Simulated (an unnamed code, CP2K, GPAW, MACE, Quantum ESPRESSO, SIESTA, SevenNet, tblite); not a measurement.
# SIESTA runs on random packing of Li52Si48 (at. %) (94 atoms), part 2 of 2

How do the settings of SIESTA change the result for random packing of Li52Si48 (at. %) (94 atoms)? A plane-wave run serves as the yardstick.

Program: SIESTA 5.4.2; the method stands at each step. Banners, paths, timers and routine set-up lines are dropped from the logs unmarked, and long logs keep their key lines alone; longer cuts are marked. The potentials were converted by us to PSML.

So far. Step 2 (PBE, DZP, shift 0.01 Ry, mesh 300 Ry): Forces lie 18 % from the reference's. Step 3 (LDA, DZP, shift 0.01 Ry, mesh 300 Ry): Against the first run (18 %), the force difference from the reference is 11 %; another functional landing nearer a PBE reference means that errors partly cancel.

## Step 4: PBE, DZP, shift 0.01 Ry, mesh 150 Ry

Method: Kohn-Sham DFT, PBE, PseudoDojo 0.4.1 norm-conserving pseudopotentials (converted to PSML), numerical atomic orbitals (DZP), diagonalisation.

The pseudopotential files are exchanged too: the .psml files are now those for PBE.

The input, input.fdf:

```
SystemLabel cell
NumberOfAtoms 94
NumberOfSpecies 2
%block ChemicalSpeciesLabel
  1 3 Li
  2 14 Si
%endblock ChemicalSpeciesLabel
LatticeConstant 1.0 Ang
%block LatticeVectors
  12.10910 0.00000 0.00000
  0.00000 12.10910 0.00000
  0.00000 0.00000 12.10910
%endblock LatticeVectors
PAO.BasisSize DZP
PAO.EnergyShift 0.01 Ry
PAO.Polarization.NonPerturbative T
XC.Functional GGA
XC.Authors PBE
MeshCutoff 150 Ry
%block kgrid_Monkhorst_Pack
  1 0 0 0.0
  0 1 0 0.0
  0 0 1 0.0
%endblock kgrid_Monkhorst_Pack
SolutionMethod diagon
OccupationFunction FD
ElectronicTemperature 580 K
SCF.Mixer.Method Pulay
SCF.Mixer.Weight 0.05
SCF.Mixer.History 8
SCF.Mix Hamiltonian
MaxSCFIterations 300
SCF.DM.Tolerance 1e-04
SCF.H.Tolerance 1.0e-3 eV
WriteForces T
Write.HirshfeldPop T
Write.VoronoiPop T
Write.DM F
Write.H F
XML.Write F
AtomicCoordinatesFormat Fractional
%block AtomicCoordinatesAndAtomicSpecies
[... 94 atom lines left out: the same atoms as in the first run ...]
%endblock AtomicCoordinatesAndAtomicSpecies
```

Command:

```sh
$ OMP_NUM_THREADS=1 mpirun -np 2 siesta < input.fdf > output.txt
```

Output:

```text
Version         : 5.4.2
reinit: System Name:
reinit: System Label: cell
initatom: Reading input for the pseudopotentials and atomic orbitals ----------
Species number:   1 Atomic number:    3 Label: Li
Species number:   2 Atomic number:   14 Label: Si
Ground state valence configuration (from tables):   2s01  2p00  3d00  4f00
Ground state valence configuration (from tables):   3s02  3p02  3d00  4f00
---- Processing specs for species: Li
GGA--PBE XC_GGA_X_PBE--XC_GGA_C_PBE pb
Semicore shell(s) with  2 electrons included in the valence for Li
---- Processing specs for species: Si
GGA--PBE XC_GGA_X_PBE--XC_GGA_C_PBE pb
Semicore shell(s): 1s
Li pseudopotential only contains V_ls up to l=1 -- lmxkb reset.
Si pseudopotential only contains V_ls up to l=2 -- lmxkb reset.
[... lines left out ...]
Total number of electrons:   327.000000
[... lines left out ...]
stepf: Fermi-Dirac step function
        iscf     Eharris(eV)        E_KS(eV)     FreeEng(eV)     dDmax    Ef(eV) dHmax(eV)
[... lines left out ...]
SCF Convergence by DM+H criterion
[... lines left out ...]
SCF cycle converged after 23 iterations
[... lines left out ...]
   Max    7.853057
[... lines left out ...]
   Max    7.853057    constrained
Stress tensor Voigt[x,y,z,yz,xz,xy] (kbar):      -26.78      -41.75      -37.99        2.06        3.27       -8.32
[... lines left out ...]
siesta: DEna    =       135.999479
siesta: DUscf   =         7.802628
siesta: Ex      =     -3750.753654
siesta: Ec      =      -351.229647
siesta: Exc     =     -4101.983300
siesta: Eharris =    -14730.477666
siesta: Etot    =    -14730.477650
siesta: FreeEng =    -14730.794330
siesta: Final energy (eV):
siesta:  Band Struct. =   -7347.594667
siesta:       Kinetic =    8786.212496
siesta:       Hartree =    3111.288738
siesta:         Exch. =   -3750.753654
siesta:         Corr. =    -351.229647
siesta:   Exch.-corr. =   -4101.983300
siesta:  Ion-electron =  -17536.466069
siesta:       Ion-ion =   -4989.529514
siesta:         Total =  -14730.477650
siesta:         Fermi =      -5.531748
siesta: Stress tensor (static) (eV/Ang**3):
siesta:    -0.016716   -0.005195    0.002043
siesta:    -0.005195   -0.026055    0.001287
siesta:     0.002043    0.001287   -0.023709
siesta: Cell volume =       1775.561000 Ang**3
siesta: Pressure (static):
siesta:                Solid            Molecule  Units
siesta:           0.00024135          0.00008393  Ry/Bohr**3
siesta:           0.02216010          0.00770586  eV/Ang**3
siesta:          35.50438797         12.34614980  kBar
    Orbital volume contribution        =         101.550573 eV
    (Free)E + p_basis*V_orbitals       =      -14629.243757 eV
    (Free)Eharris+ p_basis*V_orbitals  =      -14629.243773 eV
Hirshfeld Atomic Populations:
Atom #   charge [q] valence [e]  Species
     1    -0.047492    3.047492  Li
     2    -0.000823    3.000823  Li
     3     0.070475    2.929525  Li
[...]
50     0.039204    3.960796  Si
    51    -0.016431    4.016431  Si
    52    -0.016300    4.016300  Si
[...]
--------------------
 Total    -0.000003
Voronoi Atomic Populations:
Atom #   charge [q] valence [e]  Species
[...]
48    -0.054566    3.054566  Li
    49     0.073082    2.926918  Li
[...]
93     0.069410    3.930590  Si
    94    -0.004454    4.004454  Si
--------------------
 Total    -0.000003
```

Numbers from this run, and their distance from the reference:

| Property | Result |
| --- | --- |
| r.m.s. force component | 1.097 eV/Å |
| r.m.s. difference of force components | 175.7 meV/Å |
| longest difference of force vectors | 923.3 meV/Å |
| force difference over r.m.s. force | 18.01 % |
| slope of forces against the reference's | 1.116 |
| correlation of force components | 0.9925 |
| pressure | 3.55 GPa |
| pressure difference | 1.393 GPa |
| energy less the same-level run's | -5.459 meV/atom |
| r.m.s. force difference from the same-level run | 1.073 meV/Å |

This is a coarse setting, run to see what it loses.

Against the first run (18 %), the force difference from the reference is 18 %: the change moves forces by 1.1 meV/Å r.m.s., so most of the difference comes from elsewhere.

The difference per atom is largest on Si (0.37 eV/Å on average, against 0.076 on Li).

## Step 5: The ladder

Differences are against the plane-wave reference, forces as r.m.s. over components; share is that over the reference's r.m.s. force, slope the least-squares factor from reference forces to these. Total energies of different programs have different zeros and aren't compared.

| run | Δ force, r.m.s. (meV/Å) | share (%) | slope | Δ pressure (GPa) |
| --- | --- | --- | --- | --- |
| reference | - | - | - | - |
| SIESTA PBE, DZP, shift 0.01 Ry, mesh 300 Ry | 176 | 18.0 | 1.116 | 1.32 |
| SIESTA LDA, DZP, shift 0.01 Ry, mesh 300 Ry | 108 | 11.1 | 1.049 | -0.905 |
| SIESTA PBE, DZP, shift 0.01 Ry, mesh 150 Ry (coarse) | 176 | 18.0 | 1.116 | 1.39 |

Rows marked coarse were listed beforehand as settings not expected to be converged; some can still land near the reference.

Mean charges by element (e), by run and scheme:

```
                                        run     scheme     Li     Si
                                  reference     Löwdin  +0.55  -0.46
SIESTA PBE, DZP, shift 0.01 Ry, mesh 300 Ry  Hirshfeld   0.00   0.00
SIESTA LDA, DZP, shift 0.01 Ry, mesh 300 Ry  Hirshfeld   0.00   0.00
```

The reference's Löwdin charges lack the electrons that the projection spills, 0.067 e an atom on average.

Within one program, basis, potentials and functional, energies share a zero. Each run against its twin at the usual cutoff or grid and solver:

| run | twin | Δ energy (meV/atom) | Δ force, r.m.s. (meV/Å) |
| --- | --- | --- | --- |
| SIESTA PBE, DZP, shift 0.01 Ry, mesh 150 Ry | DZP, shift 0.01 Ry, mesh 300 Ry | -5.46 | 1.07 |

Further runs of this program without a result: SIESTA PBE, DZP, shift 0.001 Ry, mesh 300 Ry (cut off at its time limit).

## Step 6: Results

| Quantity | Value |
| --- | --- |
| nearest in forces | SIESTA LDA, DZP, shift 0.01 Ry, mesh 300 Ry, 11 % |

The PBE run in local orbitals, coarse settings apart, differs by 18 % (SIESTA PBE, DZP, shift 0.01 Ry, mesh 300 Ry); basis, grid and potentials can all enter. Rows with another functional or a dispersion term differ by 11 % (SIESTA LDA, DZP, shift 0.01 Ry, mesh 300 Ry), which mixes the change of model with differences of basis and potentials. Runs with settings chosen to be coarse differ by 18 % (SIESTA PBE, DZP, shift 0.01 Ry, mesh 150 Ry), their programs' other errors included. SIESTA PBE, DZP, shift 0.01 Ry, mesh 300 Ry stiffens the forces by a factor of 1.12 while following their directions (correlation 0.992); the slopes of the 3 SIESTA runs lie between 1.05 and 1.12; the difference isn't even, but is largest on one element. Charges hang on scheme and program or settings: among these rows the mean for Li runs from +0.00 to +0.55 e. The electron count is odd in these runs, and they have no spin polarisation, so the unpaired electron is spread evenly over both spins. The reference's pressure of 2.2 GPa belongs to a cell and atoms that aren't relaxed at this level. The electron count is odd and the run has no spin polarisation, so levels at the top are partly filled by construction. The electronic-structure runs sample only Γ, in a cell whose shortest periodic width is 12 Å, which is coarse for a cell with partly filled levels.

[Also dropped from logs without a mark: logging warnings of Python, and SIESTA's first energy breakdown and zero terms.]

[Logs are printed without paths, hosts, clocks, repeated set-up lines and the standing remarks that a program may print on its own settings, such as how far it seeks lower states.]

[Hosts, paths, dates, database ids (printed as entryN), source tags and the programs' standing remarks are cut or masked in the printed files.]

[In the cut log the line «Semicore shell(s)» belongs to another species than the heading above it.]

[This study's Quantum ESPRESSO runs used version 7.5.]
